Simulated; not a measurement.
## Sensitivity of the G0W0 gap of MgBrF (1T monolayer (Janus))

Aim: change settings of a G0W0 run on MgBrF (1T monolayer (Janus)) and see what moves.

Main program and level: unnamed code; G0W0 on LDA, plane waves, PAW.

In doubt: GW ran without a cut-off Coulomb interaction for the vacuum (step 4), so the values of those runs are not to be relied on.

### Step 1. The structure

The cell holds 3 atoms: 1 Mg, 1 F and 1 Br. Its edges and angles: a = 3.414 Å, b = 3.414 Å, c = 28.000 Å, α = 90.0°, β = 90.0°, γ = 120.0°. Vacuum lies along c.

The structure was relaxed with LDA. The runs that relaxed it are not among those shown. The default PAW set here is soft_2. Its files were made with PBE. The Coulomb interaction is cut off across the vacuum.

### Step 2. The base run: 3×3×1 mesh, 174 empty bands, screening to 42 eV

G0W0 replaces the xc potential by the self-energy, built once from these orbitals. Only a window of levels is corrected, while the sums run over the empty bands that the input names.

File input.yaml:

```yaml
crystal:
  lattice:
    - [3.4137877791, 0.0, 0.0]
    - [-1.7068938896, 2.9564269398, 0.0]
    - [0.0, 0.0, 28.0]
  atoms:
    - { symbol: Mg, position: [0.0, 0.0, 0.5146408325] }
    - { symbol: F, position: [0.3333333333, 0.6666666667, 0.5432973803] }
    - { symbol: Br, position: [0.6666666667, 0.3333333333, 0.4567026197] }
  periodic: [true, true, false]
kpoints:
  mp_grid: { grid: [3, 3, 1] }
hamiltonian:
  xc: lda
scf:
  occupations: { method: fixed }
gw:
  n_empty_bands: 174
  ecut_chi: 42.0
  qp_bands: [v2, c2]
  qp_kpoints: band_edges
  screening: { model: contour_deformation }
```

On the command line:

```bash
$ dft run input.yaml --threads 4 --pin off --max-ram 13824MiB --backend cpu --events-out ev --progress --plain --runs-dir out
```

Numbers of over 12 decimals in the logs are rounded to 6 here.

What it wrote:

```text
Engine: dft, aarch64-unknown-linux-gnu
Pseudopotentials: kind: paw
Pseudopotential: Mg, paw, valence charge 10, recommended cutoff 420 eV (normal), Mg.paw
Pseudopotential: F, paw, valence charge 7, recommended cutoff 420 eV (normal), F.paw
Pseudopotential: Br, paw, valence charge 7, recommended cutoff 420 eV (normal), Br.paw
Functional definition: SPW92
  exchange = slater_x
  correlation = pw_c
Crystal: 3 atoms, lattice volume = 282.593 Å³
Basis set: ecut = 420 eV, 5517 PW (Γ)
Bands: 16, of which v1, the nominal top of the filled ones, is band 12 counted from 1 (11 counted from 0)
Symmetry: 6 space group operations
Space group: P3m1 (ITA 156), of the structure as read, at distance tolerance 6.6e-5 Å
k-points: 3 of 9 (time reversal used)
Non-local potential: Mg, projectors of the file, l = 0: 3, l = 1: 2, l = 2: 1
Non-local potential: F, projectors of the file, l = 0: 2, l = 1: 2, l = 2: 1
Non-local potential: Br, projectors of the file, l = 0: 2, l = 1: 2, l = 2: 2
PAW form: soft (Blöchl's): semilocal exchange-correlation on the pseudo side does not see the compensation charge
PAW frozen core: Mg, regenerated for the run's functional, and the local potential with it (the file was generated under x = pbe(κ = 0.804, μ = 0.219515), c = pbe(β = 0.066725))
PAW frozen core: F, regenerated for the run's functional, and the local potential with it (the file was generated under x = pbe(κ = 0.804, μ = 0.219515), c = pbe(β = 0.066725))
PAW frozen core: Br, regenerated for the run's functional, and the local potential with it (the file was generated under x = pbe(κ = 0.804, μ = 0.219515), c = pbe(β = 0.066725))
PAW one-centre angular grid: Mg, 110 points (default); XC on 64 Gauss nodes
PAW one-centre angular grid: F, 110 points (default); XC on 64 Gauss nodes
PAW one-centre angular grid: Br, 110 points (default); XC on 64 Gauss nodes
Initial density: superposition of atomic densities (neutral atoms: chi_scale 0, normalization atom), corrected by the library's trained network
Initial wavefunctions: pseudopotential atomic-orbital guess
Functional: x = slater, c = lda
SCF iter   1: F=—  HF=-5393.155445 eV  |F-HF|=—  |Δ(HF+E_count)|=         —  Δρ=4.78e-3  dr2=5.44e-2  ethr=1.77e-3  ⟨swp⟩=7.7  Hψ=301  notcnv=0  defer=6
preconditioner: auto → none  [insulator: Δε(μ)=2.258 eV  Ē_g=11.450 eV  n_scr=16 (ndim 8)  ℏωp=8.3 eV  f_vac=0.790  ε∞_Penn≈1.5]
SCF iter   2: F=—  HF=-5393.139213 eV  |F-HF|=—  |Δ(HF+E_count)|=   1.62e-2  Δρ=2.35e-3  dr2=1.18e-2  ethr=2.27e-4  ⟨swp⟩=4.3  Hψ=126  notcnv=0  defer=6
SCF iter   3: F=—  HF=-5393.136202 eV  |F-HF|=—  |Δ(HF+E_count)|=   3.01e-3  Δρ=5.84e-4  dr2=1.30e-3  ethr=4.91e-5  ⟨swp⟩=4.0  Hψ=93  notcnv=0  defer=6
[...]
[... further progress lines ...]
NSCF: frozen V_eff on 1 k-points
SCF converged after 8 iterations
an eigenvalue changed by more than its tolerance at an iteration that met the thresholds in force, so the SCF went on 1 time: the last check found none over its tolerance
Free energy (F): -5393.136071 eV
Harris-Foulkes:  -5393.136071 eV  (|F-HF|=4.50e-9)
Internal energy: -5393.136071 eV  (E = F + TS)
E sigma→0 (E₀):  -5393.136071 eV
Fermi energy:    -5.676227 eV
--- Per-component energies (eV) ---
  E_band       = -658.711026
  E_kinetic    = 419.323055
  E_local      = -32308.372264  (includes V_loc(G=0)·N_el)
  E_nonlocal   = 243.987735
  E_hartree    = 15670.172904
  E_xc         = -370.033401
  E_vxc        = -245.773947  (∫ρ·V_xc dr)
  E_paw        = -2619.632981  (= ΣΔE_a)
  E_vpaw       = -108.224950  (= ΣTr[D̂ρ^β])
  E_aug_tail   = 0.002044  (compensation charges beyond the density's cutoff)
  E_ewald      = 13570.946594
  E_core_change = 0.470242  (= ΣΔE_core)
  E_smearing   = -0.000000  (= −TS)
  E_closure    = -0.000000  (closes the sum)
  Σ components = -5393.136071   (vs F -5393.136071, Δ=0.00e0)
--- Band table (eV) ---
  k-point 0: bands = [... 8 lower, -10.9337, -8.6317, -5.6762, -5.6762, -3.2078, -0.7739, -0.1257, 0.4142]
  k-point 1: bands = [... 8 lower, -10.9986, -8.9712, -7.9339, -6.4791, -1.1649, 0.7321 (0.7316°), 1.0964, 1.4948]
  k-point 2: bands = [... 8 lower, -10.9285, -9.1088, -8.5651, -7.5758, 0.6654, 1.5495, 1.8238, 2.2908]
  ° read free of the cell's end (the report's vacuum.weakly_bound_levels)
--- G₀W₀: contour deformation, 6 samples at zero and on the imaginary axis and 1 off it, 9 q-points, 174 empty bands' worth ---
  eigenvalues of the whole cell's RPA ε∞ on this k-mesh (on a slab, of 1 + 4πα/V) = 1.1145, 1.5543, 1.5543; static W/v taken at q = 0 is 0.731466
  gw.qp_kpoints: band_edges: 2 of 3 stored k-points solved, in 1 pass; an edge of the gap read off the rows below is read off those points alone
    valence top: of the k-points left out ik 2 came nearest to being solved in a further pass, in band 12 (counted from 1, as in the quasiparticle table): it holds the edge there only if its correction is more favourable than any solved in that band by at least 1.900 eV; those differ by 0.096 eV
    conduction bottom: of the k-points left out ik 2 came nearest to being solved in a further pass, in band 14 (counted from 1, as in the quasiparticle table): it holds the edge there only if its correction is more favourable than any solved in that band by at least 3.578 eV; those differ by 1.376 eV
    ik  band        ε_KS         Σx   Σc(E_QP)       V_xc       Z   E_QP_lin       E_QP  E_QP is
     0    11     -5.6762   -20.8963     2.3045   -17.4453  0.8120    -6.8489    -6.8227  root
     0    12     -5.6762   -20.8963     2.3045   -17.4453  0.8120    -6.8489    -6.8227  root
     0    13     -3.2078    -5.2547    -2.5719    -9.2688  0.8610    -1.7256    -1.7655  root
     0    14     -0.7739    -0.9384    -0.7462    -1.9471  0.9547    -0.5120    -0.5113  root
     1    11     -7.9339   -20.4969     2.5771   -16.5035  0.8036    -9.3984    -9.3502  root
     1    12     -6.4791   -20.4245     2.4124   -16.7692  0.8072    -7.7565    -7.7220  root
     1    13     -1.1649    -5.7662    -2.7064   -10.1011  0.8541     0.5273     0.4635  root
     1    14      0.7321    -5.3761    -2.9348    -9.9498  0.8479     2.4343     2.3711  root
```

The job ended after 9.4 s (4 threads of Arm Neoverse V1, shared host; peak memory 1 GiB).

In the SCF lines HF is the Harris–Foulkes energy and dr2 the Hartree energy of the density residual, in eV; the loop may stop once dr2 is under the threshold and the program's other checks hold. Hψ counts applications of the Hamiltonian.

This step gave:

* bands summed: 186
* plane waves in the screening matrix: 167
* q-points in the mesh: 9
* G0W0 gap on the mesh: 5.057 eV
* k of the valence top: 0, 0, 0
* k of the conduction bottom: 0, 0, 0
* starting gap on the mesh: 2.468 eV
* Z at the valence top: 0.8120
* Z at the conduction bottom: 0.8610
* least direct G0W0 gap on the computed points: 5.057 eV

The gap on the mesh goes from 2.47 eV to 5.06 eV, a correction of +2.59 eV. Between the two edge states, bare exchange in place of the xc potential would open the gap by 7.47 eV, and correlation takes back 4.88 eV.

### Step 3. Variant: taller cell

The cell differs from the one that the last finished run ended in (c 28.000 → 40.000 Å).

File input.yaml:

```yaml
crystal:
  lattice:
    - [3.4137877791, 0.0, 0.0]
    - [-1.7068938896, 2.9564269398, 0.0]
    - [0.0, 0.0, 40.0]
  atoms:
    - { symbol: Mg, position: [0.0, 0.0, 0.5102485827] }
    - { symbol: F, position: [0.3333333333, 0.6666666667, 0.5303081662] }
    - { symbol: Br, position: [0.6666666667, 0.3333333333, 0.4696918338] }
  periodic: [true, true, false]
kpoints:
  mp_grid: { grid: [3, 3, 1] }
hamiltonian:
  xc: lda
scf:
  occupations: { method: fixed }
gw:
  n_empty_bands: 249
  ecut_chi: 42.0
  qp_bands: [v2, c2]
  qp_kpoints: band_edges
  screening: { model: contour_deformation }
```

What it wrote:

```text
[...]
Crystal: 3 atoms, lattice volume = 403.705 Å³
Basis set: ecut = 420 eV, 7885 PW (Γ)
Bands: 16, of which v1, the nominal top of the filled ones, is band 12 counted from 1 (11 counted from 0)
[... 1 set-up line left out ...]
[...]
k-points: 3 of 9 (time reversal used)
[...]
SCF iter   1: F=—  HF=-5393.154497 eV  |F-HF|=—  |Δ(HF+E_count)|=         —  Δρ=4.00e-3  dr2=5.49e-2  ethr=1.77e-3  ⟨swp⟩=7.7  Hψ=330  notcnv=0  defer=6
[...]
SCF iter   7: F=-5393.135930 eV  HF=-5393.135930 eV  |F-HF|=3.44e-8  |Δ(HF+E_count)|=   7.62e-7  Δρ=7.56e-6  dr2=9.18e-8  ethr=4.17e-10  ⟨swp⟩=19.3  Hψ=428  notcnv=0
SCF 1 converged in 7 iterations: F = -5393.135930 eV  dr2 = 9.18e-8
[...]
NSCF: frozen V_eff on 3 k-points
G₀W₀ screening: q 1/3
[... further progress lines ...]
[...]
SCF converged after 7 iterations
Free energy (F): -5393.135930 eV
[...]
Internal energy: -5393.135930 eV  (E = F + TS)
E sigma→0 (E₀):  -5393.135930 eV
Fermi energy:    -5.676137 eV
[...]
--- Band table (eV) ---
  k-point 0: bands = [... 8 lower, -10.9336, -8.6316, -5.6761, -5.6761, -3.2077, -0.8447 (-0.8673°?), -0.5465, -0.0509]
  k-point 1: bands = [... 8 lower, -10.9983, -8.9711, -7.9338, -6.4790, -1.1648, 0.7321 (0.7321°), 1.0515, 1.2932]
  k-point 2: bands = [... 8 lower, -10.9283, -9.1087, -8.5650, -7.5757, 0.6656, 1.5495, 1.8239, 2.2909]
  ° read free of the cell's end (the report's vacuum.weakly_bound_levels)
  °? not known for the slab's own: over its row's bound_up_to_ev there, or no deeper under its free states than its continued_xc_part_ev in size
[...]
0    11     -5.6761   -20.8963     2.3037   -17.4454  0.8120    -6.8497    -6.8234  root
     0    12     -5.6761   -20.8963     2.3037   -17.4454  0.8120    -6.8497    -6.8234  root
     0    13     -3.2077    -5.2552    -2.5736    -9.2696  0.8610    -1.7271    -1.7670  root
     0    14     -0.8447    -0.4959    -0.4606    -1.0748  0.9628    -0.7268    -0.7264  root
     1    11     -7.9338   -20.4970     2.5764   -16.5036  0.8037    -9.3990    -9.3507  root
     1    12     -6.4790   -20.4245     2.4113   -16.7692  0.8072    -7.7577    -7.7231  root
     1    13     -1.1648    -5.7670    -2.7081   -10.1022  0.8541     0.5259     0.4623  root
     1    14      0.7321    -5.3581    -2.9263    -9.9159  0.8483     2.4256     2.3635  root
```

The job ended after 26 s (4 threads; peak memory 1.7 GiB).

The G0W0 gap on the mesh is 5.056 eV.

Against the base:

```tsv
setting	base	variant
empty bands	174	249
cell height (Å)	28.0	40.0
```

```tsv
quantity	variant	base
starting gap on the mesh	2.468	2.468
G0W0 gap on the mesh	5.056	5.057
least direct G0W0 gap on the computed points	5.056	5.057
Z at the valence top	0.812	0.812
Z at the conduction bottom	0.861	0.861
```

### Step 4. Variant: repeated sheets, Coulomb interaction not cut

The cell differs from the one that the last finished run ended in (c 40.000 → 14.400 Å).

File input.yaml:

```yaml
crystal:
  lattice:
    - [3.4137877791, 0.0, 0.0]
    - [-1.7068938896, 2.9564269398, 0.0]
    - [0.0, 0.0, 14.4]
  atoms:
    - { symbol: Mg, position: [0.0, 0.0, 0.5284682854] }
    - { symbol: F, position: [0.3333333333, 0.6666666667, 0.5841893506] }
    - { symbol: Br, position: [0.6666666667, 0.3333333333, 0.4158106494] }
  periodic: [true, true, true]
kpoints:
  mp_grid: { grid: [3, 3, 1] }
hamiltonian:
  xc: lda
scf:
  occupations: { method: fixed }
gw:
  n_empty_bands: 89
  ecut_chi: 42.0
  qp_bands: [v2, c2]
  qp_kpoints: band_edges
  screening: { model: contour_deformation }
```

What it wrote:

```text
[...]
Crystal: 3 atoms, lattice volume = 145.334 Å³
Basis set: ecut = 420 eV, 2857 PW (Γ)
Bands: 16, of which v1, the nominal top of the filled ones, is band 12 counted from 1 (11 counted from 0)
[... 1 set-up line left out ...]
[...]
k-points: 3 of 9 (time reversal used)
[...]
SCF iter   1: F=—  HF=-5393.160313 eV  |F-HF|=—  |Δ(HF+E_count)|=         —  Δρ=7.31e-3  dr2=5.63e-2  ethr=1.77e-3  ⟨swp⟩=6.7  Hψ=261  notcnv=0  defer=5
[...]
SCF iter   8: F=-5393.142550 eV  HF=-5393.142550 eV  |F-HF|=7.12e-9  |Δ(HF+E_count)|=   3.01e-7  Δρ=1.45e-6  dr2=2.36e-9  ethr=2.99e-10  ⟨swp⟩=5.0  Hψ=187  notcnv=0
SCF 1 converged in 8 iterations: F = -5393.142550 eV  dr2 = 2.36e-9
[...]
G₀W₀ screening: q 1/3
[... further progress lines ...]
[...]
SCF converged after 8 iterations
[...]
Free energy (F): -5393.142550 eV
[...]
Internal energy: -5393.142550 eV  (E = F + TS)
E sigma→0 (E₀):  -5393.142550 eV
Fermi energy:    -1.879617 eV
[...]
--- Band table (eV) ---
  k-point 0: bands = [... 8 lower, -7.0428, -4.8141, -1.8796, -1.8796, 0.7141, 3.5397, 3.8160, 4.8966]
  k-point 1: bands = [... 8 lower, -7.1168, -5.1640, -4.1311, -2.6821, 2.7715, 4.5176, 5.1381, 5.5580]
  k-point 2: bands = [... 8 lower, -7.0463, -5.3071, -4.7551, -3.7780, 4.5224, 5.4329, 5.6275, 6.1959]
[...]
bands read: the sum over 101 bands ends inside a degenerate multiplet in 1 slot, whose members it reads at an even weight; the widest, k=0: bands 101 to 102 (counted from 1) at 1/2 each
[...]
0    11     -1.8796   -20.9388     2.4230   -17.4471  0.8094    -2.9691    -2.9481  root
     0    12     -1.8796   -20.9388     2.4230   -17.4471  0.8094    -2.9691    -2.9481  root
     0    13      0.7141    -5.2383    -2.7175    -9.4195  0.8556     2.2171     2.1778  root
     0    14      3.5397    -2.6267    -1.7272    -5.1293  0.9012     4.3297     4.3152  root
     1    11     -4.1311   -20.6795     2.7302   -16.5568  0.8011    -5.5668    -5.5235  root
     1    12     -2.6821   -20.4719     2.5290   -16.7725  0.8047    -3.8802    -3.8524  root
     1    13      2.7715    -5.9422    -2.8515   -10.4302  0.8479     4.4675     4.4080  root
     1    14      4.5176    -5.1199    -2.9963    -9.6781  0.8443     6.1304     6.0795  root
```

Elapsed: 2.8 s, on 4 threads; peak memory 0.47 GiB; 9 s of CPU time.

Against the base:

```tsv
setting	base	variant
empty bands	174	89
cell height (Å)	28.0	14.4
Coulomb cut-off	across the vacuum	none
```

```tsv
quantity	variant	base
starting gap on the mesh	2.594	2.468
G0W0 gap on the mesh	5.126	5.057
least direct G0W0 gap on the computed points	5.126	5.057
Z at the valence top	0.809	0.812
Z at the conduction bottom	0.856	0.861
```

### Step 5. Summary of results

```json
{"base": "5.06 eV, 9.4 s", "taller cell": "5.06 eV, 26 s", "repeated sheets, Coulomb interaction not cut": "5.13 eV, 2.8 s"}
```

What this shows: Taller cell: the gap moves by −0.001 eV and the time by a factor of 2.7. The variant differs from the base in empty bands and cell height together, so the change can't be laid to one of them. Repeated sheets, Coulomb interaction not cut: the gap moves by +0.07 eV and the time by a factor of 0.30; such settings are too crude to quote. The variant differs from the base in empty bands, cell height and Coulomb cut-off together, so the change can't be laid to one of them. All runs here use a coarse mesh and modest cutoffs; they test settings and are not final values. Mesh or cutoff lie under what a gap needs, so these runs test behaviour and cost; their gaps are not to be quoted. The mesh in the plane is coarse for a sheet; gap and any exciton binding can still move on denser ones. The many-body steps are scalar-relativistic: spin-orbit coupling is not in them.

[Paths, hosts, dates, memory and timing lines, banners, echoed tables and standing remarks are left out of the program output.]

[Logs are printed without paths, hosts, clocks, repeated set-up lines and the standing remarks that a program may print on its own settings, such as how far it seeks lower states.]

[Runs of the session that timed out or met a known fault of the program may be left out.]

[Cells called generated may have been cut or substituted from an entry of the Crystallography Open Database or the Materials Project.]

[Hosts, paths, dates, database ids (printed as entryN), source tags and the programs' standing remarks are cut or masked in the printed files.]
